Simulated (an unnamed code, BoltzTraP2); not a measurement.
## Strain and the band edges of KScSe2 (invented, chalcopyrite type)

What does a small strain do to the gap and valleys of KScSe2 (invented, chalcopyrite type)? The cell was relaxed beforehand at this level; its volume lies 26.7 % under that of the starting entry.

Program: the unnamed code. Level of theory: DFT PBEsol, scalar-relativistic, plane waves, PAW. Results are calculated unless marked as measured.

## Step 1: The structure

It takes space group I-42d (No. 122, tetragonal). The conventional cell has a = 7.373 Å, b = 7.373 Å, c = 9.482 Å, α = 90.00°, β = 90.00°, γ = 90.00°. Nearest to K lie 8 Se at 3.24 to 4.21 Å. Sc has 4 Se at 2.54 Å nearest. Nearest to Se lie 2 Sc at 2.54 Å and 4 K at 3.24 to 4.21 Å. Farther neighbours and most contacts between anions are not listed.

## Step 2: Tight relaxation

The runs that follow take small differences, which need a base closer to rest than an ordinary relaxation gives.

The input, input.yaml:

```yaml
crystal:
  lattice:
    - [-3.6865953172, 3.6865953172, 4.7411407901]
    - [3.6865953172, -3.6865953172, 4.7411407901]
    - [3.6865953172, 3.6865953172, -4.7411407901]
  atoms:
    - { symbol: K, position: [0.0, 0.0, 0.0] }
    - { symbol: K, position: [0.75, 0.25, 0.5] }
    - { symbol: Sc, position: [0.5, 0.5, 0.0] }
    - { symbol: Sc, position: [0.25, 0.75, 0.5] }
    - { symbol: Se, position: [0.375, 0.8004397757, -0.0745602243] }
    - { symbol: Se, position: [0.875, 0.4495602243, 0.0745602243] }
    - { symbol: Se, position: [0.1995602243, 0.125, 0.5745602243] }
    - { symbol: Se, position: [0.5504397757, 0.625, 0.4254397757] }
kpoints:
  mp_grid: { grid: [6, 6, 6] }
hamiltonian:
  xc: pbesol
scf:
  occupations: { method: fixed }
output:
  forces: true
  stress: true
  eigenvalues: true
relax:
  adjacent_minimum: "off"
  f_tol: 0.001
  max_steps: 60
  cell: { stress_tol: 0.01 }
```

Run with:

```console
$ dft run input.yaml --threads 4 --pin off --max-ram 9216MiB --backend cpu --events-out ev --progress --plain --runs-dir out
```

Numbers of over 12 decimals in the logs are rounded to 6 here.

The program printed:

```text
Engine: dft, x86_64-unknown-linux-gnu
Pseudopotentials: kind: paw
Pseudopotential: K, paw, valence charge 9, recommended cutoff 420 eV (normal), K.paw
Pseudopotential: Sc, paw, valence charge 11, recommended cutoff 420 eV (normal), Sc.paw
Pseudopotential: Se, paw, valence charge 16, recommended cutoff 420 eV (normal), Se.paw
Functional definition: PBEsol
  exchange = pbesol_x
[...]
- [3.690034, -3.690034, 4.723591]
    - [3.690034, 3.690034, -4.723591]
  atoms:
    - { symbol: K, position: [0, 0, 0] }
    - { symbol: K, position: [0.75, 0.25, 0.5] }
    - { symbol: Sc, position: [0.5, 0.5, 0] }
    - { symbol: Sc, position: [0.25, 0.75, 0.5] }
    - { symbol: Se, position: [0.375, 0.800574, -0.074426] }
    - { symbol: Se, position: [0.875, 0.449426, 0.074426] }
    - { symbol: Se, position: [0.199426, 0.125000, 0.574426] }
    - { symbol: Se, position: [0.550574, 0.625, 0.425574] }
[key lines of the parts left out:]
SCF converged after 7 iterations
Free energy (F): -28963.037187 eV
Fermi energy:    3.985761 eV
P = ⅓ Tr σ = -0.0022 GPa (-0.022 kbar)
```

Run time: 14 s. Hardware: 4 threads of AMD EPYC 9R45, shared host; peak memory 0.96 GiB.

The steps of the relaxation:

```tsv
step	energy less that of the first step (eV)	largest force component (eV/Å)	pressure (GPa)	volume (Å³)
1	0.0000	0.0012	0.00	257.75
2	0.0000	0.0001	0.00	257.68
3	-0.0001	0.0000	0.00	257.27
4*	-0.0001	0.0000	0.00	257.27
```

Relaxation steps marked * repeat the geometry before them on a plane-wave basis chosen anew for their cell, so energy and pressure can jump there.

The run keeps the 8 symmetry operations that it works with, so distortions that break them were not tested.

```tsv
conventional cell, symmetrised	before	after	change
a (Å)	7.373	7.380	+0.1 %
b (Å)	7.373	7.380	+0.1 %
c (Å)	9.482	9.447	-0.4 %
volume (Å³/atom)	32.22	32.16	-0.2 %
```

Numbers from this step:

| Item | Value |
| --- | --- |
| free energy | -28963.0372 eV |
| pressure | -0.002182 GPa |
| energy per atom | -3620.3796 eV |
| volume per atom | 32.16 Å³ |
| VBM k | -0.5, -0.5, -0.5 |
| CBM k | 0, 0, 0 |
| gap on the ground-state mesh | 2.559 eV |
| direct gap on the ground-state mesh | 2.795 eV |

The cell shrank by 0.2 % in volume.

## Step 3: Curvature at the band edges

The curvature is taken from levels at small steps around each extremum, in 13 directions and at two step lengths.

The input, input.yaml:

```yaml
crystal:
  lattice:
    - [-3.6900335383, 3.6900335383, 4.7235909299]
    - [3.6900335383, -3.6900335383, 4.7235909299]
    - [3.6900335383, 3.6900335383, -4.7235909299]
  atoms:
    - { symbol: K, position: [0.0, 0.0, 0.0] }
    - { symbol: K, position: [0.75, 0.25, 0.5] }
    - { symbol: Sc, position: [0.5, 0.5, 0.0] }
    - { symbol: Sc, position: [0.25, 0.75, 0.5] }
    - { symbol: Se, position: [0.375, 0.8005741275, -0.0744258725] }
    - { symbol: Se, position: [0.875, 0.4494258725, 0.0744258725] }
    - { symbol: Se, position: [0.1994258725, 0.125, 0.5744258725] }
    - { symbol: Se, position: [0.5505741275, 0.625, 0.4255741275] }
kpoints:
  mp_grid: { grid: [6, 6, 6] }
hamiltonian:
  xc: pbesol
scf:
  occupations: { method: gaussian, width: 0.01 }
  n_extra_bands: 14
output:
  eigenvalues: true
  eigenstates:
    kpoints:
      - [0.0, 0.0, 0.0]
      - [-0.004698297, 0.004698297, 0.004698297]
      - [0.004698297, -0.004698297, 0.004698297]
      - [0.006014263, 0.006014263, -0.006014263]
      - [0.0, 0.0, 0.006644395]
      - [-0.006644395, 0.006644395, 0.0]
      - [0.000930529, 0.007574923, -0.000930529]
      - [-0.007574923, -0.000930529, 0.007574923]
      [... 151 more points cut here ...]
checkpoint:
  read: start.run
  write: ck
  compress: false
  write_wavefunctions: false
  write_every: 100000
```

The program printed:

```text
Warning: checkpoint.read: basis.xc_grid differs: saved 2, current 1 (points along each axis for each point of the dense box; where the key is left out runs that use forces, runs that use the stress, dielectric runs by a finite field, finite-displacement phonons, runs of phonons.displacement_patterns under a GGA or a meta-GGA, phonons by method: dfpt, dielectric runs by the response, runs on support functions, runs on [...]
[...]
--- Band table (eV; the first three rows and the last of 30) ---
  k-point 0: bands = [... 48 lower, 3.2498, 3.3108, 3.7500, 3.7500, 6.5450, 6.7090, 6.9961, 6.9961, ... 10 higher]
  k-point 1: bands = [... 48 lower, 3.2400, 3.3845, 3.6814, 3.8027, 6.6168, 6.7620, 6.9150, 6.9251, ... 10 higher]
  k-point 2: bands = [... 48 lower, 3.3664, 3.5492, 3.6297, 3.7634, 6.7894, 6.7899, 6.9237, 7.0983, ... 10 higher]
  k-point 29: bands = [... 48 lower, 3.5119, 3.5119, 3.9858, 3.9858, 6.8216, 6.8216, 7.1293, 7.1293, ... 10 higher]
[key lines of the parts left out:]
SCF converged after 3 iterations
Free energy (F): -28963.037204 eV
Fermi energy:    5.265373 eV
```

Elapsed: 18 s, on 4 threads; peak memory 1.6 GiB; 71 s of CPU time.

This step gave:

* energy per atom: -3620.3797 eV
* gap: 2.556 eV
* least direct gap at the extrema: 2.795 eV

Principal masses from central differences at 0.008 and 0.03 1/Å; none where several bands meet, where no mass tensor could be fitted or where the gap at the point is too small for a parabola. Band extrema:

```tsv
band	point	k1	k2	k3	valleys in the zone	degeneracy	E - E_VBM (eV)	direct gap there (eV)	m1 (m_e)	m2 (m_e)	m3 (m_e)	DOS mass of one valley (m_e)	conductivity mass (m_e)	non-parabolicity (1/eV)
conduction	Γ	0	0	0	1	1	2.556	2.795	1.57	1.81	1.81	1.73	1.72	-
conduction	N	0	-0.5	0	4	1	2.692	2.91	1.31	1.7	3.81	2.04	1.86	-
valence	(-0.59,-0.41,0.41)	0.409	-0.409	0.409	4	1	0	2.819	0.794	1.47	8.69	2.16	1.46	-
```

The refined gap is 2.556 eV, within a few meV of the value on the ground-state mesh.

## Step 4: Strained cell: uniform, +0.5 %

Uniform scaling of the cell gives the volume potentials and the stiffness against it.

The cell differs from the one that the last finished run ended in (a 7.039 → 7.074 Å, b 7.039 → 7.074 Å, c 7.039 → 7.074 Å).

The input, input.yaml:

```yaml
crystal:
  lattice:
    - [-3.708483706, 3.708483706, 4.7472088845]
    - [3.708483706, -3.708483706, 4.7472088845]
    - [3.708483706, 3.708483706, -4.7472088845]
  atoms:
    - { symbol: K, position: [0.0, 0.0, 0.0] }
    - { symbol: K, position: [0.75, 0.25, 0.5] }
    - { symbol: Sc, position: [0.5, 0.5, 0.0] }
    - { symbol: Sc, position: [0.25, 0.75, 0.5] }
    - { symbol: Se, position: [0.375, 0.8005741275, -0.0744258725] }
    - { symbol: Se, position: [0.875, 0.4494258725, 0.0744258725] }
    - { symbol: Se, position: [0.1994258725, 0.125, 0.5744258725] }
    - { symbol: Se, position: [0.5505741275, 0.625, 0.4255741275] }
kpoints:
  mp_grid: { grid: [4, 4, 4] }
hamiltonian:
  xc: pbesol
scf:
  occupations: { method: gaussian, width: 0.01 }
  n_extra_bands: 9
output:
  forces: true
  stress: true
  eigenvalues: true
  eigenstates:
    kpoints:
      - [0.0, 0.0, 0.0]
      - [0.5, 0.0, 0.5]
      - [0.0, 0.5, 0.0]
      - [0.5, 0.0, 0.0]
      - [0.0, 0.5, 0.5]
      - [-0.408987441, 0.408987441, -0.408987441]
      - [-0.408987441, 0.408987441, 0.408987441]
  write_potential: true
  volumetric_format: npy
relax:
  adjacent_minimum: "off"
  f_tol: 0.002
  max_steps: 30
```

The program printed:

```text
[...]
atoms:
    - { symbol: K, position: [0, 0, 0] }
    - { symbol: K, position: [0.75, 0.25, 0.500000] }
    - { symbol: Sc, position: [0.500000, 0.500000, 0] }
    - { symbol: Sc, position: [0.25, 0.75, 0.500000] }
    - { symbol: Se, position: [0.375000, 0.798453, -0.076547] }
    - { symbol: Se, position: [0.875000, 0.451547, 0.076547] }
    - { symbol: Se, position: [0.201547, 0.125000, 0.576547] }
    - { symbol: Se, position: [0.548453, 0.625, 0.423453] }
[key lines of the parts left out:]
SCF converged after 5 iterations
Free energy (F): -28963.032822 eV
Fermi energy:    5.127937 eV
P = ⅓ Tr σ = -0.3523 GPa (-3.523 kbar)
```

The job ended after 6.1 s (4 threads; peak memory 0.83 GiB).

Step by step:

```tsv
step	energy less that of the first step (eV)	largest force component (eV/Å)
1	0.0000	0.0790
2	-0.0025	0.0028
3	-0.0025	0.0028
4	-0.0025	0.0000
```

The run keeps the 8 symmetry operations that it works with, so distortions that break them were not tested.

The atoms that moved most (Å):

```tsv
atom	dx	dy	dz	length
Se5	-0.016	0.000	0.000	0.016
Se6	0.016	0.000	0.000	0.016
Se7	0.000	0.016	0.000	0.016
Se8	0.000	-0.016	0.000	0.016
```

Final coordinates:

```cif
data_structure
_symmetry_space_group_name_H-M 'P 1'
_symmetry_Int_Tables_number 1
_cell_length_a 7.0740
_cell_length_b 7.0740
_cell_length_c 7.0740
_cell_angle_alpha 116.766
_cell_angle_beta 116.766
_cell_angle_gamma 95.700
_cell_volume 261.15
loop_
_atom_site_label
_atom_site_type_symbol
_atom_site_fract_x
_atom_site_fract_y
_atom_site_fract_z
_atom_site_occupancy
K1 K 0.00000 0.00000 0.00000 1
K2 K 0.75000 0.25000 0.50000 1
Sc3 Sc 0.50000 0.50000 0.00000 1
Sc4 Sc 0.25000 0.75000 0.50000 1
Se5 Se 0.37500 0.79845 0.92345 1
Se6 Se 0.87500 0.45155 0.07655 1
Se7 Se 0.20155 0.12500 0.57655 1
Se8 Se 0.54845 0.62500 0.42345 1
```

From the run's Fermi level; bands 1 to 52 are filled. Levels at the listed points:

```tsv
k1	k2	k3	band 50 (eV)	band 51 (eV)	band 52 (eV)	band 53 (eV)	band 54 (eV)	band 55 (eV)
0	0	0	-1.946	-1.49	-1.49	1.273	1.453	1.724
0.5	0	0.5	-1.749	-1.518	-1.482	1.425	1.53	1.749
0	0.5	0	-1.749	-1.518	-1.482	1.425	1.53	1.749
0.5	0	0	-1.749	-1.518	-1.482	1.425	1.53	1.749
0	0.5	0.5	-1.749	-1.518	-1.482	1.425	1.53	1.749
-0.409	0.409	-0.409	-1.726	-1.384	-1.271	1.545	1.671	1.708
-0.409	0.409	0.409	-1.726	-1.384	-1.271	1.545	1.671	1.708
```

The pressure is -0.35 GPa.

First to last step the energy falls by 0.002 eV; the largest move, 0.016 Å, is that of Se5 and 3 other atoms alike.

## Step 5: Strained cell: uniform, -0.5 %

The same strain reversed: the difference of the two runs gives the linear term.

The cell differs from the one that the last finished run ended in (a 7.074 → 7.004 Å, b 7.074 → 7.004 Å, c 7.074 → 7.004 Å).

input.yaml, as its differences from that of step 4:

```diff
@@ -2,5 +2,5 @@
   lattice:
-    - [-3.708483706, 3.708483706, 4.7472088845]
-    - [3.708483706, -3.708483706, 4.7472088845]
-    - [3.708483706, 3.708483706, -4.7472088845]
+    - [-3.6715833706, 3.6715833706, 4.6999729752]
+    - [3.6715833706, -3.6715833706, 4.6999729752]
+    - [3.6715833706, 3.6715833706, -4.6999729752]
   atoms:
```

The program printed:

```text
[...]
Crystal: 8 atoms, lattice volume = 253.432 Å³
Basis set: ecut = 420 eV, 4975 PW (Γ), exchange–correlation on 96×96×96 points (8 copies of the dense FFT grid, shifted against one another)
Bands: 61, of which v1, the nominal top of the filled ones, is band 52 counted from 1 (51 counted from 0)
Symmetry: 8 space group operations
[...]
atoms:
    - { symbol: K, position: [0, 0, 0] }
    - { symbol: K, position: [0.750000, 0.250000, 0.500000] }
    - { symbol: Sc, position: [0.5, 0.5, 0] }
    - { symbol: Sc, position: [0.250000, 0.750000, 0.500000] }
    - { symbol: Se, position: [0.375000, 0.802642, -0.072358] }
    - { symbol: Se, position: [0.875, 0.447358, 0.072358] }
    - { symbol: Se, position: [0.197358, 0.125000, 0.572358] }
    - { symbol: Se, position: [0.552642, 0.625000, 0.427642] }
[key lines of the parts left out:]
SCF converged after 5 iterations
Free energy (F): -28963.032728 eV
Fermi energy:    5.406025 eV
P = ⅓ Tr σ = 0.3789 GPa (3.789 kbar)
```

It took 5.9 s on 4 threads; peak memory 0.84 GiB; 22 s of CPU time.

Step by step:

```tsv
step	energy less that of the first step (eV)	largest force component (eV/Å)
1	0.0000	0.0824
2	-0.0025	0.0024
3	-0.0025	0.0023
4	-0.0025	0.0000
```

The run keeps the 8 symmetry operations that it works with, so distortions that break them were not tested.

The atoms that moved most (Å):

```tsv
atom	dx	dy	dz	length
Se7	0.000	-0.015	0.000	0.015
Se6	-0.015	0.000	0.000	0.015
Se5	0.015	0.000	0.000	0.015
Se8	0.000	0.015	0.000	0.015
```

Final coordinates:

```
K Sc Se
1.0
    -3.67158    3.67158    4.69997
     3.67158   -3.67158    4.69997
     3.67158    3.67158   -4.69997
K Sc Se
2 2 4
Direct
  0.00000 0.00000 0.00000
  0.75000 0.25000 0.50000
  0.50000 0.50000 0.00000
  0.25000 0.75000 0.50000
  0.37500 0.80264 0.92764
  0.87500 0.44736 0.07236
  0.19736 0.12500 0.57236
  0.55264 0.62500 0.42764
```

From the run's Fermi level; bands 1 to 52 are filled. Levels at the listed points:

```tsv
k1	k2	k3	band 50 (eV)	band 51 (eV)	band 52 (eV)	band 53 (eV)	band 54 (eV)	band 55 (eV)
0	0	0	-1.964	-1.541	-1.541	1.286	1.434	1.738
0.5	0	0.5	-1.788	-1.546	-1.506	1.406	1.531	1.741
0	0.5	0	-1.788	-1.546	-1.506	1.406	1.531	1.741
0.5	0	0	-1.788	-1.546	-1.506	1.406	1.531	1.741
0	0.5	0.5	-1.788	-1.546	-1.506	1.406	1.531	1.741
-0.409	0.409	-0.409	-1.756	-1.404	-1.282	1.54	1.673	1.69
-0.409	0.409	0.409	-1.756	-1.404	-1.282	1.54	1.673	1.69
```

The pressure is 0.38 GPa.

First to last step the energy falls by 0.003 eV; the largest move, 0.015 Å, is that of Se7 and 3 other atoms alike.

## Step 6: Strained cell: along x, +0.5 %

A stretch along x gives the potentials and stresses for that axis.

The cell differs from the one that the last finished run ended in (a 7.004 → 7.049 Å, b 7.004 → 7.049 Å, c 7.004 → 7.049 Å, α 116.8 → 116.5°).

input.yaml, as its differences from that of step 5:

```diff
@@ -2,5 +2,5 @@
   lattice:
-    - [-3.6715833706, 3.6715833706, 4.6999729752]
-    - [3.6715833706, -3.6715833706, 4.6999729752]
-    - [3.6715833706, 3.6715833706, -4.6999729752]
+    - [-3.708483706, 3.6900335383, 4.7235909299]
+    - [3.708483706, -3.6900335383, 4.7235909299]
+    - [3.708483706, 3.6900335383, -4.7235909299]
   atoms:
```

The program printed:

```text
[...]
Crystal: 8 atoms, lattice volume = 258.559 Å³
Basis set: ecut = 420 eV, 5059 PW (Γ), exchange–correlation on 96×96×96 points (8 copies of the dense FFT grid, shifted against one another)
Bands: 61, of which v1, the nominal top of the filled ones, is band 52 counted from 1 (51 counted from 0)
Symmetry: 4 space group operations
[...]
- { symbol: K, position: [1.016826271779134e-5, 1.0168262717791325e-5, 0] }
    - { symbol: K, position: [0.749990, 0.249990, 0.500000] }
    - { symbol: Sc, position: [0.499827, 0.499827, 0] }
    - { symbol: Sc, position: [0.250173, 0.750173, 0.5] }
    - { symbol: Se, position: [0.375000, 0.799798, -0.075202] }
    - { symbol: Se, position: [0.875000, 0.450202, 0.075202] }
    - { symbol: Se, position: [0.200245, 0.125000, 0.575245] }
    - { symbol: Se, position: [0.549755, 0.625000, 0.424755] }
[key lines of the parts left out:]
SCF converged after 6 iterations
Free energy (F): -28963.036131 eV
Fermi energy:    5.221184 eV
P = ⅓ Tr σ = -0.1454 GPa (-1.454 kbar)
```

Run time: 6.1 s. Hardware: 4 threads; peak memory 0.9 GiB; 23 s of CPU time.

Relaxation path:

```tsv
step	energy less that of the first step (eV)	largest force component (eV/Å)
1	0.0000	0.0355
2	-0.0004	0.0072
3	-0.0004	0.0014
```

Forces are held to the 4 operations that the run works with; a distortion that breaks them can't arise in this run.

Final coordinates:

```xyz
8
Lattice="-3.7085 3.6900 4.7236 3.7085 -3.6900 4.7236 3.7085 3.6900 -4.7236" Properties=species:S:1:pos:R:3 pbc="T T T"
K     0.0000    0.0000    0.0001
K     0.0000    3.6900    2.3617
Sc    0.0000    0.0000    4.7220
Sc    3.7085    0.0000    2.3634
Se    1.2965   -1.8450    5.9045
Se   -1.2965    1.8450    5.9045
Se    1.8542    2.4003   -1.1809
Se    1.8542    1.2897    3.5427
```

From the run's Fermi level; bands 1 to 52 are filled. Levels at the listed points:

```tsv
k1	k2	k3	band 50 (eV)	band 51 (eV)	band 52 (eV)	band 53 (eV)	band 54 (eV)	band 55 (eV)
0	0	0	-1.95	-1.509	-1.506	1.271	1.446	1.726
0.5	0	0.5	-1.766	-1.528	-1.491	1.413	1.528	1.746
0	0.5	0	-1.766	-1.528	-1.491	1.413	1.528	1.746
0.5	0	0	-1.757	-1.525	-1.489	1.418	1.526	1.742
0	0.5	0.5	-1.757	-1.525	-1.489	1.418	1.526	1.742
-0.409	0.409	-0.409	-1.729	-1.389	-1.274	1.538	1.672	1.705
-0.409	0.409	0.409	-1.746	-1.389	-1.272	1.544	1.665	1.696
```

## Step 7: Strained cell: along x, -0.5 %

The same strain reversed: the difference of the two runs gives the linear term.

The cell differs from the one that the last finished run ended in (a 7.049 → 7.029 Å, b 7.049 → 7.029 Å, c 7.049 → 7.029 Å, α 116.5 → 117.0°, γ 95.8 → 95.6°).

input.yaml, as its differences from that of step 6:

```diff
@@ -2,5 +2,5 @@
   lattice:
-    - [-3.708483706, 3.6900335383, 4.7235909299]
-    - [3.708483706, -3.6900335383, 4.7235909299]
-    - [3.708483706, 3.6900335383, -4.7235909299]
+    - [-3.6715833706, 3.6900335383, 4.7235909299]
+    - [3.6715833706, -3.6900335383, 4.7235909299]
+    - [3.6715833706, 3.6900335383, -4.7235909299]
   atoms:
```

The program printed:

```text
[...]
Crystal: 8 atoms, lattice volume = 255.986 Å³
Basis set: ecut = 420 eV, 5015 PW (Γ), exchange–correlation on 96×96×96 points (8 copies of the dense FFT grid, shifted against one another)
Bands: 61, of which v1, the nominal top of the filled ones, is band 52 counted from 1 (51 counted from 0)
Symmetry: 4 space group operations
[...]
atoms:
    - { symbol: K, position: [-4.202726473862086e-5, -4.202726473862086e-5, 0] }
    - { symbol: K, position: [0.750042, 0.250042, 0.5] }
    - { symbol: Sc, position: [0.500177, 0.500177, 0] }
    - { symbol: Sc, position: [0.249823, 0.749823, 0.500000] }
    - { symbol: Se, position: [0.375000, 0.801343, -0.073657] }
    - { symbol: Se, position: [0.875000, 0.448657, 0.073657] }
    - { symbol: Se, position: [0.198626, 0.125, 0.573626] }
    - { symbol: Se, position: [0.551374, 0.625, 0.426374] }
[key lines of the parts left out:]
SCF converged after 5 iterations
Free energy (F): -28963.036149 eV
Fermi energy:    5.314370 eV
P = ⅓ Tr σ = 0.1464 GPa (1.464 kbar)
```

The job ended after 6 s (4 threads; peak memory 0.89 GiB).

Step by step:

```tsv
step	energy less that of the first step (eV)	largest force component (eV/Å)
1	0.0000	0.0366
2	-0.0004	0.0067
3	-0.0004	0.0013
```

Forces are held to the 4 operations that the run works with; a distortion that breaks them can't arise in this run.

The relaxed structure:

```xyz
8
Lattice="-3.6716 3.6900 4.7236 3.6716 -3.6900 4.7236 3.6716 3.6900 -4.7236" Properties=species:S:1:pos:R:3 pbc="T T T"
K     0.0000    0.0000   -0.0004
K     0.0000    3.6900    2.3622
Sc    0.0000    0.0000    4.7253
Sc    3.6716    0.0000    2.3601
Se    1.2949   -1.8450    5.9045
Se   -1.2949    1.8450    5.9045
Se    1.8358    2.3884   -1.1809
Se    1.8358    1.3017    3.5427
```

From the run's Fermi level; bands 1 to 52 are filled. Levels at the listed points:

```tsv
k1	k2	k3	band 50 (eV)	band 51 (eV)	band 52 (eV)	band 53 (eV)	band 54 (eV)	band 55 (eV)
0	0	0	-1.963	-1.528	-1.526	1.283	1.437	1.729
0.5	0	0.5	-1.775	-1.54	-1.501	1.413	1.529	1.74
0	0.5	0	-1.775	-1.54	-1.501	1.413	1.529	1.74
0.5	0	0	-1.784	-1.543	-1.504	1.408	1.53	1.744
0	0.5	0.5	-1.784	-1.543	-1.504	1.408	1.53	1.744
-0.409	0.409	-0.409	-1.758	-1.404	-1.283	1.543	1.668	1.689
-0.409	0.409	0.409	-1.741	-1.404	-1.286	1.537	1.675	1.698
```

(Continued in part 2 of 2.)

[Launcher and loader lines and one remark on files are left out of these logs.]

[Logs are printed without paths, hosts, clocks, repeated set-up lines and the standing remarks that a program may print on its own settings, such as how far it seeks lower states.]

[Hosts, paths, dates, database ids (printed as entryN), source tags and the programs' standing remarks are cut or masked in the printed files.]
